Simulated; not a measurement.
# H on Pt(111): change of the work function, part 2 of 5

How does H on the hcp site change the work function of Pt(111) as the layer fills?

Plane-wave DFT, PBE, built-in PAW (the session's first sound run).

So far, work function, upper face (eV): step 2 (the clean slab) 5.70.

## (3) The covered slab, k-mesh 4×4×1, coverage 0.111 ML

System of this step: HPt36 (H/Pt(111)). The cell holds 37 atoms: 36 Pt and 1 H. Its edges and angles: a = 8.316 Å, b = 8.316 Å, c = 25.405 Å, α = 90.0°, β = 90.0°, γ = 60.0°. Vacuum lies along c.

The clean slab as it ended is repeated in the plane and the adsorbate is set on one face; the cell's size fixes the coverage, and the k-mesh shrinks with it to keep the sampling density about even. Adsorbate and upper layers relax, since the dipole depends on the height.

input.yaml

```yaml
crystal:
  lattice:
    - [8.3155757468, 1.0e-10, 0.0]
    - [4.1577878733, 7.2014998438, 0.0]
    - [0.0, 0.0, 25.4054934536]
  atoms:
    - { symbol: Pt, position: [0.0, 0.0, 0.3542540914] }
    - { symbol: Pt, position: [0.1111111111, 0.1111111111, 0.4433377008] }
    - { symbol: Pt, position: [0.2222222222, 0.2222222222, 0.5341353662] }
    - { symbol: Pt, position: [0.0, 0.0, 0.6260651257] }
    - { symbol: Pt, position: [0.0, 0.3333333333, 0.3542540914] }
    - { symbol: Pt, position: [0.1111111111, 0.4444444444, 0.4433377008] }
    - { symbol: Pt, position: [0.2222222222, 0.5555555556, 0.5341353662] }
    - { symbol: Pt, position: [0.0, 0.3333333333, 0.6260651257] }
    - { symbol: Pt, position: [0.0, 0.6666666667, 0.3542540914] }
    - { symbol: Pt, position: [0.1111111111, 0.7777777778, 0.4433377008] }
    - { symbol: Pt, position: [0.2222222222, 0.8888888889, 0.5341353662] }
    - { symbol: Pt, position: [0.0, 0.6666666667, 0.6260651257] }
    - { symbol: Pt, position: [0.3333333333, 0.0, 0.3542540914] }
    - { symbol: Pt, position: [0.4444444444, 0.1111111111, 0.4433377008] }
    - { symbol: Pt, position: [0.5555555556, 0.2222222222, 0.5341353662] }
    - { symbol: Pt, position: [0.3333333333, 0.0, 0.6260651257] }
    - { symbol: Pt, position: [0.3333333333, 0.3333333333, 0.3542540914] }
    - { symbol: Pt, position: [0.4444444444, 0.4444444444, 0.4433377008] }
    - { symbol: Pt, position: [0.5555555556, 0.5555555556, 0.5341353662] }
    - { symbol: Pt, position: [0.3333333333, 0.3333333333, 0.6260651257] }
    - { symbol: Pt, position: [0.3333333333, 0.6666666667, 0.3542540914] }
    - { symbol: Pt, position: [0.4444444444, 0.7777777778, 0.4433377008] }
    - { symbol: Pt, position: [0.5555555556, 0.8888888889, 0.5341353662] }
    - { symbol: Pt, position: [0.3333333333, 0.6666666667, 0.6260651257] }
    - { symbol: Pt, position: [0.6666666667, 0.0, 0.3542540914] }
    - { symbol: Pt, position: [0.7777777778, 0.1111111111, 0.4433377008] }
    - { symbol: Pt, position: [0.8888888889, 0.2222222222, 0.5341353662] }
    - { symbol: Pt, position: [0.6666666667, 0.0, 0.6260651257] }
    - { symbol: Pt, position: [0.6666666667, 0.3333333333, 0.3542540914] }
    - { symbol: Pt, position: [0.7777777778, 0.4444444444, 0.4433377008] }
    - { symbol: Pt, position: [0.8888888889, 0.5555555556, 0.5341353662] }
    - { symbol: Pt, position: [0.6666666667, 0.3333333333, 0.6260651257] }
    - { symbol: Pt, position: [0.6666666667, 0.6666666667, 0.3542540914] }
    - { symbol: Pt, position: [0.7777777778, 0.7777777778, 0.4433377008] }
    - { symbol: Pt, position: [0.8888888889, 0.8888888889, 0.5341353662] }
    - { symbol: Pt, position: [0.6666666667, 0.6666666667, 0.6260651257] }
    - { symbol: H, position: [0.2222222222, 0.2222222222, 0.6457459086] }
kpoints:
  mp_grid: { grid: [4, 4, 1] }
hamiltonian:
  xc: pbe
scf:
  occupations: { method: fermi_dirac, width: 0.1 }
  convergence: { dr2_threshold: 1.0e-08 }
efield:
  axis: 3
  dipole_correction: true
  ramp_position: 0.97
  ramp_width: 0.06
relax:
  f_tol: 0.02
  max_steps: 60
  constraints:
    - { sites: [0, 1, 4, 5, 8, 9, 12, 13, 16, 17, 20, 21, 24, 25, 28, 29, 32, 33] }
output:
  bader: true
  write_potential: true
  write_density: true
  volumetric_format: npy
```

The run is started by

```sh
$ dft run input.yaml --threads 4 --pin off --max-ram 12288MiB --backend cpu --events-out ev --progress --plain --runs-dir out
```

Numbers of over 12 decimals in the logs are rounded to 6 here.

The program printed:

```text
[...]
Crystal: 37 atoms, lattice volume = 1521.398 Å³
Basis set: ecut = 420 eV, 29713 PW (Γ), exchange–correlation on 120×120×360 points (8 copies of the dense FFT grid, shifted against one another)
Bands: 390, of which v1, the nominal top of the filled ones, is band 325 counted from 1 (324 counted from 0)
Symmetry: 6 space group operations
[...]
k-points: 4 of 16 (time reversal used)
[...]
SCF iter   1: F=—  HF=-450834.897903 eV  |F-HF|=—  |Δ(HF+E_count)|=         —  Δρ=5.18e-3  dr2=2.51e0  ethr=1.77e-3  p=-0.028 e·Å  D=-3.29e-3 V/Å  ΔV_dip=0.08 eV  dr2_dipole=4.25e-1  V_vac-E_F(+/−)=5.31/5.23 eV  ⟨swp⟩=7.2  Hψ=6674  notcnv=0  defer=55
[...]
SCF iter  12: F=-450834.853441 eV  HF=-450834.853441 eV  |F-HF|=1.25e-8  |Δ(HF+E_count)|=   5.70e-8  Δρ=4.26e-7  dr2=7.92e-9  ethr=1.54e-12  p=0.002 e·Å  D=1.92e-4 V/Å  ΔV_dip=-0.00 eV  dr2_dipole=3.41e-10  V_vac-E_F(+/−)=5.66/5.66 eV  ⟨swp⟩=8.0  Hψ=11049  notcnv=0
SCF 1 converged in 12 iterations: F = -450834.853441 eV  dr2 = 7.92e-9
[...]
relax step   1: F+E_penalty+E_count = -450834.85344071 eV  Δ(F+E_penalty+E_count) = +0.000e0 eV  max|allowed force component| = 1.927e0 eV/Å  Δτ_max = 0.0000 Å  (12 SCF iters, accepted)
[...]
SCF iter  11: F=-450835.221518 eV  HF=-450835.221518 eV  |F-HF|=1.85e-8  |Δ(HF+E_count)|=   4.80e-8  Δρ=4.19e-7  dr2=5.23e-9  ethr=1.54e-12  p=-0.003 e·Å  D=-3.03e-4 V/Å  ΔV_dip=0.01 eV  dr2_dipole=1.83e-11  V_vac-E_F(+/−)=5.66/5.66 eV  ⟨swp⟩=9.0  Hψ=9879  notcnv=0
SCF 2 converged in 11 iterations: F = -450835.221518 eV  dr2 = 5.23e-9
[...]
relax step   2: F+E_penalty+E_count = -450835.22151773 eV  Δ(F+E_penalty+E_count) = -3.681e-1 eV  max|allowed force component| = 5.782e-1 eV/Å  Δτ_max = 0.1947 Å  (11 SCF iters, accepted)
SCF iter   1: F=—  HF=-450835.335904 eV  |F-HF|=—  |Δ(HF+E_count)|=         —  Δρ=2.12e-3  dr2=6.68e-2  ethr=8.81e-5  p=-0.003 e·Å  D=-3.03e-4 V/Å  ΔV_dip=0.01 eV  dr2_dipole=4.49e-3  V_vac-E_F(+/−)=5.67/5.66 eV  ⟨swp⟩=4.5  Hψ=4127  notcnv=0  defer=124
[...]
SCF iter  11: F=-450835.326522 eV  HF=-450835.326522 eV  |F-HF|=8.50e-9  |Δ(HF+E_count)|=   2.96e-8  Δρ=4.01e-7  dr2=6.19e-9  ethr=1.54e-12  p=-0.001 e·Å  D=-9.15e-5 V/Å  ΔV_dip=0.00 eV  dr2_dipole=5.00e-11  V_vac-E_F(+/−)=5.66/5.66 eV  ⟨swp⟩=9.5  Hψ=10291  notcnv=0
SCF 3 converged in 11 iterations: F = -450835.326522 eV  dr2 = 6.19e-9
relax step   3: F+E_penalty+E_count = -450835.32652208 eV  Δ(F+E_penalty+E_count) = -1.050e-1 eV  max|allowed force component| = 2.085e-1 eV/Å  Δτ_max = 0.1948 Å  (11 SCF iters, accepted)
[...]
relax step   4: F+E_penalty+E_count = -450835.33624089 eV  Δ(F+E_penalty+E_count) = -9.719e-3 eV  max|allowed force component| = 2.030e-2 eV/Å  Δτ_max = 0.0623 Å  (10 SCF iters, accepted)
SCF iter   1: F=—  HF=-450835.340059 eV  |F-HF|=—  |Δ(HF+E_count)|=         —  Δρ=2.78e-4  dr2=1.45e-3  ethr=2.84e-7  p=0.000 e·Å  D=2.15e-5 V/Å  ΔV_dip=-0.00 eV  dr2_dipole=4.47e-5  V_vac-E_F(+/−)=5.66/5.66 eV  ⟨swp⟩=3.2  Hψ=3399  notcnv=0  defer=135
[...]
SCF iter   8: F=-450835.336463 eV  HF=-450835.336463 eV  |F-HF|=1.19e-8  |Δ(HF+E_count)|=   3.14e-8  Δρ=3.32e-7  dr2=5.07e-9  ethr=1.54e-12  p=0.000 e·Å  D=1.48e-5 V/Å  ΔV_dip=-0.00 eV  dr2_dipole=4.79e-12  V_vac-E_F(+/−)=5.66/5.66 eV  ⟨swp⟩=9.0  Hψ=9641  notcnv=0
SCF 5 converged in 8 iterations: F = -450835.336463 eV  dr2 = 5.07e-9
relax step   5: F+E_penalty+E_count = -450835.33646253 eV  Δ(F+E_penalty+E_count) = -2.216e-4 eV  max|allowed force component| = 6.566e-3 eV/Å  Δτ_max = 0.0044 Å  (8 SCF iters, accepted)
NSCF: frozen V_eff on 4 k-points
[...]
WARN: The output density's exchange-correlation potential varies sharply where the density is thin. Do not read a vacuum level from v_tot or v_xc, or from such a field of the output density. On a cell that repeats whose density bears no net charge and no dipole along the vacuum's axis use v_es (v_loc + v_h of the components); under efield.dipole_correction with no amplitude use v_es + v_field, which holds any externa [...]
SCF converged after 8 iterations
Free energy (F): -450835.336463 eV
[...]
Internal energy: -450833.413869 eV  (E = F + TS)
E sigma→0 (E₀):  -450834.375166 eV
Entropy (-TS):   -1.922594 eV (-51.962 meV/atom)
Fermi energy:    4.680032 eV
Dipole field:    D = 0.000014 V/Å  (p = 0.000115 e·Å, saw-weighted, corrected)
Work function:   Φ+ = 5.6573 eV   Φ− = 5.6576 eV
[...]
--- Forces (eV/Å), atoms counted from 1 ---
  atom   1  Pt     0.00382768     0.00220991    -0.47345043
  atom   2  Pt     0.00165617     0.00095619     0.51664843
  atom   3  Pt     0.00000000     0.00000000     0.00069387
  atom   4  Pt     0.00277417     0.00160167     0.00205232
  atom   5  Pt    -0.00073021     0.00042159    -0.48046878
  atom   6  Pt     0.00000000    -0.00191238     0.51664843
  atom   7  Pt    -0.00080719    -0.00052948    -0.00018285
  atom   8  Pt    -0.00071824     0.00041467    -0.00656582
  atom   9  Pt     0.00000000    -0.00441982    -0.47345043
  atom  10  Pt     0.00441103    -0.00254671     0.42221453
  atom  11  Pt     0.00005495     0.00096379    -0.00018285
  atom  12  Pt     0.00000000    -0.00320333     0.00205232
  atom  13  Pt     0.00000000    -0.00084317    -0.48046878
  atom  14  Pt    -0.00165617     0.00095619     0.51664843
  atom  15  Pt    -0.00086214    -0.00043431    -0.00018285
  atom  16  Pt     0.00000000    -0.00082935    -0.00656582
  atom  17  Pt     0.00073021     0.00042159    -0.48046878
  atom  18  Pt    -0.01223202    -0.00706216     0.49458442
  atom  19  Pt     0.00000000    -0.00000000    -0.00108196
  atom  20  Pt     0.00071824     0.00041467    -0.00656582
  atom  21  Pt    -0.00335473     0.00193685    -0.48033322
  atom  22  Pt    -0.00000000     0.01412432     0.49458442
  atom  23  Pt    -0.00005495     0.00096379    -0.00018285
  atom  24  Pt    -0.00120220     0.00069409     0.00448664
  atom  25  Pt    -0.00382768     0.00220991    -0.47345043
  atom  26  Pt    -0.00000000     0.00509342     0.42221453
  atom  27  Pt     0.00086214    -0.00043431    -0.00018285
  atom  28  Pt    -0.00277417     0.00160167     0.00205232
  atom  29  Pt     0.00000000    -0.00387371    -0.48033322
  atom  30  Pt     0.01223202    -0.00706216     0.49458442
  atom  31  Pt     0.00080719    -0.00052948    -0.00018285
  atom  32  Pt     0.00000000    -0.00138818     0.00448664
  atom  33  Pt     0.00335473     0.00193685    -0.48033322
  atom  34  Pt    -0.00441103    -0.00254671     0.42221453
  atom  35  Pt     0.00000000     0.00000000    -0.00132291
  atom  36  Pt     0.00120220     0.00069409     0.00448664
  atom  37  H      0.00000000     0.00000000     0.00530585
  max |Σ_I F_I| component: 2.01e-6 eV/Å
--- Band table (eV) ---
  k-point 0: bands = [... 321 lower, 4.2923, 4.2993, 4.3247, 4.3323, 4.3323, 4.3525, 4.3525, 4.3748, ... 61 higher]
  k-point 1: bands = [... 321 lower, 4.5308, 4.5520, 4.5524, 4.5743, 4.6445, 4.6946, 4.7480, 4.7506, ... 61 higher]
  k-point 2: bands = [... 321 lower, 4.6722, 4.6769, 4.6824, 4.6851, 4.6939, 4.8559, 4.9798, 4.9814, ... 61 higher]
  k-point 3: bands = [... 321 lower, 4.5685, 4.7128, 4.7710, 4.7787, 4.7830, 4.7966, 4.8395, 4.8494, ... 61 higher]
--- Relaxed structure (5 steps of the walk, 5 accepted, 0 SCFs on fresh bases) ---
  F+E_penalty+E_count = -450835.33646253 eV   max|allowed force component| = 6.566e-3 eV/Å
  atoms:
    - { symbol: Pt, position: [-1.1111107654569524e-11, -1.1111107654569527e-11, 0.354254] }
    - { symbol: Pt, position: [0.111111, 0.111111, 0.443338] }
    - { symbol: Pt, position: [0.222222, 0.222222, 0.534808] }
    - { symbol: Pt, position: [-0.00079204, -0.00079204, 0.625872] }
    - { symbol: Pt, position: [2.2222196305321518e-11, 0.333333, 0.354254] }
    - { symbol: Pt, position: [0.111111, 0.444444, 0.443338] }
    - { symbol: Pt, position: [0.222452, 0.554934, 0.534291] }
    - { symbol: Pt, position: [-0.00432588, 0.335496, 0.628351] }
    - { symbol: Pt, position: [-1.1111167541599798e-11, 0.666667, 0.354254] }
    - { symbol: Pt, position: [0.111111, 0.777778, 0.443338] }
    - { symbol: Pt, position: [0.222452, 0.889281, 0.534291] }
    - { symbol: Pt, position: [-0.00079204, 0.668251, 0.625872] }
    - { symbol: Pt, position: [0.333333, 2.2222228436776165e-11, 0.354254] }
    - { symbol: Pt, position: [0.444444, 0.111111, 0.443338] }
    - { symbol: Pt, position: [0.554934, 0.222452, 0.534291] }
    - { symbol: Pt, position: [0.335496, -0.00432588, 0.628351] }
    - { symbol: Pt, position: [0.333333, 0.333333, 0.354254] }
    - { symbol: Pt, position: [0.444444, 0.444444, 0.443338] }
    - { symbol: Pt, position: [0.555556, 0.555556, 0.533972] }
    - { symbol: Pt, position: [0.335496, 0.335496, 0.628351] }
    - { symbol: Pt, position: [0.333333, 0.666667, 0.354254] }
    - { symbol: Pt, position: [0.444444, 0.777778, 0.443338] }
    - { symbol: Pt, position: [0.554934, 0.889281, 0.534291] }
    - { symbol: Pt, position: [0.333078, 0.666794, 0.626007] }
    - { symbol: Pt, position: [0.666667, -1.1111107654569527e-11, 0.354254] }
    - { symbol: Pt, position: [0.777778, 0.111111, 0.443338] }
    - { symbol: Pt, position: [0.889281, 0.222452, 0.534291] }
    - { symbol: Pt, position: [0.668251, -0.00079204, 0.625872] }
    - { symbol: Pt, position: [0.666667, 0.333333, 0.354254] }
    - { symbol: Pt, position: [0.777778, 0.444444, 0.443338] }
    - { symbol: Pt, position: [0.889281, 0.554934, 0.534291] }
    - { symbol: Pt, position: [0.666794, 0.333078, 0.626007] }
    - { symbol: Pt, position: [0.666667, 0.666667, 0.354254] }
    - { symbol: Pt, position: [0.777778, 0.777778, 0.443338] }
    - { symbol: Pt, position: [0.888889, 0.888889, 0.533702] }
    - { symbol: Pt, position: [0.666794, 0.666794, 0.626007] }
    - { symbol: H, position: [0.222222, 0.222222, 0.663423] }
--- Bader charges: 37 sites ---
  site symbol  charge [e]  shift [e]
     0     Pt     -0.0411     0.0000
     1     Pt      0.0481     0.0000
     2     Pt      0.0335     0.0000
     3     Pt     -0.0407     0.0000
     4     Pt     -0.0426     0.0000
     5     Pt      0.0481     0.0000
     6     Pt      0.0331     0.0000
     7     Pt     -0.0236     0.0002
     8     Pt     -0.0411     0.0000
     9     Pt      0.0483     0.0000
    10     Pt      0.0331     0.0000
    11     Pt     -0.0408     0.0000
    12     Pt     -0.0426     0.0000
    13     Pt      0.0482     0.0000
    14     Pt      0.0331     0.0000
    15     Pt     -0.0236     0.0002
    16     Pt     -0.0426     0.0000
    17     Pt      0.0478     0.0000
    18     Pt      0.0397     0.0000
    19     Pt     -0.0236     0.0002
    20     Pt     -0.0431     0.0000
    21     Pt      0.0478     0.0000
    22     Pt      0.0331     0.0000
    23     Pt     -0.0475     0.0000
    24     Pt     -0.0411     0.0000
    25     Pt      0.0483     0.0000
    26     Pt      0.0331     0.0000
    27     Pt     -0.0408     0.0000
    28     Pt     -0.0431     0.0000
    29     Pt      0.0478     0.0000
    30     Pt      0.0331     0.0000
    31     Pt     -0.0475     0.0000
    32     Pt     -0.0431     0.0000
    33     Pt      0.0483     0.0000
    34     Pt      0.0395     0.0000
    35     Pt     -0.0475     0.0000
    36      H     -0.0284     0.0006
  estimated error of the sums over rays = 3.5e-4 e
```

It took 14 min on 4 threads of Arm Neoverse V1, shared host; peak memory 9.8 GiB; 43 min of CPU time.

The steps of the relaxation:

| step | energy less that of the first step (eV) | largest force component (eV/Å) |
| --- | --- | --- |
| 1 | 0.0000 | 1.9270 |
| 2 | -0.3681 | 0.5782 |
| 3 | -0.4731 | 0.2085 |
| 4 | -0.4828 | 0.0203 |
| 5 | -0.4830 | 0.0066 |

Forces are held to the 6 operations that the run works with; a distortion that breaks them can't arise in this run.

The atoms that moved most (Å):

```
atom      dx      dy      dz  length
 H37   0.000   0.000   0.449   0.449
Pt20   0.027   0.016   0.058   0.066
Pt16   0.000  -0.031   0.058   0.066
 Pt8  -0.027   0.016   0.058   0.066
 Pt3   0.000   0.000   0.017   0.017
Pt28   0.010  -0.006  -0.005   0.012
Pt12   0.000   0.011  -0.005   0.012
 Pt4  -0.010  -0.006  -0.005   0.012
```

The relaxed structure:

```xyz
37
Lattice="8.3156 0.0000 0.0000 4.1578 7.2015 0.0000 0.0000 0.0000 25.4055" Properties=species:S:1:pos:R:3
Pt    0.0000    0.0000    9.0000
Pt    1.3859    0.8002   11.2632
Pt    2.7719    1.6003   13.5871
Pt   -0.0099   -0.0057   15.9006
Pt    1.3859    2.4005    9.0000
Pt    2.7719    3.2007   11.2632
Pt    4.1571    3.9964   13.5739
Pt    1.3590    2.4161   15.9636
Pt    2.7719    4.8010    9.0000
Pt    4.1578    5.6012   11.2632
Pt    5.5473    6.4042   13.5739
Pt    2.7719    4.8124   15.9006
Pt    2.7719    0.0000    9.0000
Pt    4.1578    0.8002   11.2632
Pt    5.5395    1.6020   13.5739
Pt    2.7719   -0.0312   15.9636
Pt    4.1578    2.4005    9.0000
Pt    5.5437    3.2007   11.2632
Pt    6.9296    4.0008   13.5658
Pt    4.1848    2.4161   15.9636
Pt    5.5437    4.8010    9.0000
Pt    6.9296    5.6012   11.2632
Pt    8.3120    6.4042   13.5739
Pt    5.5421    4.8019   15.9040
Pt    5.5437    0.0000    9.0000
Pt    6.9296    0.8002   11.2632
Pt    8.3198    1.6020   13.5739
Pt    5.5536   -0.0057   15.9006
Pt    6.9296    2.4005    9.0000
Pt    8.3156    3.2007   11.2632
Pt    9.7022    3.9964   13.5739
Pt    6.9296    2.3987   15.9040
Pt    8.3156    4.8010    9.0000
Pt    9.7015    5.6012   11.2632
Pt   11.0874    6.4013   13.5590
Pt    8.3172    4.8019   15.9040
H     2.7719    1.6003   16.8546
```

Numbers from this step:

| Property | Result |
| --- | --- |
| energy at zero smearing | -450834.3752 eV |
| work function, upper face | 5.657 eV |
| dipole along the normal | 1.15e-4 e·Å |

Running mean over 2.263 Å of the planar mean; the ramp of the sawtooth is left out. Table of electron's electrostatic potential energy less the Fermi level by z:

z (Å), electron's electrostatic potential energy less the Fermi level (eV) and a bar from the least value:
```
        3        5.7 ##############################
        4        5.7 ##############################
        5        5.7 ##############################
        6        5.6 ##############################
        7        4.6 ############################
        8       -5.0 ############
        9      -11.6 #
       10      -12.1 
       11      -12.2 
       12      -11.8 #
       13      -11.9 #
       14      -11.7 #
       15      -11.0 ##
       16      -11.5 #
       17       -4.1 ##############
       18        4.7 ############################
       19        5.6 ##############################
       20        5.7 ##############################
       21        5.7 ##############################
       22        5.7 ##############################
```

The relaxation took 5 steps and lowered the energy by 0.48 eV; the largest force on the free atoms ends at 0.0066 eV/Å.

The covered face has 5.66 eV, -0.05 eV against the clean one; the bare back face has moved by -0.01 eV, a measure of how thin the slab is.

(Part 2 of 5 ends here.)

[Logs are printed without paths, hosts, clocks, repeated set-up lines and the standing remarks that a program may print on its own settings, such as how far it seeks lower states.]

[Hosts, paths, dates, database ids (printed as entryN), source tags and the programs' standing remarks are cut or masked in the printed files.]

[Maps of the electrostatic potential energy from the program leave out the sawtooth potential of an applied field or a dipole correction, so their vacuum need not be flat; planar profiles and work functions include it.]
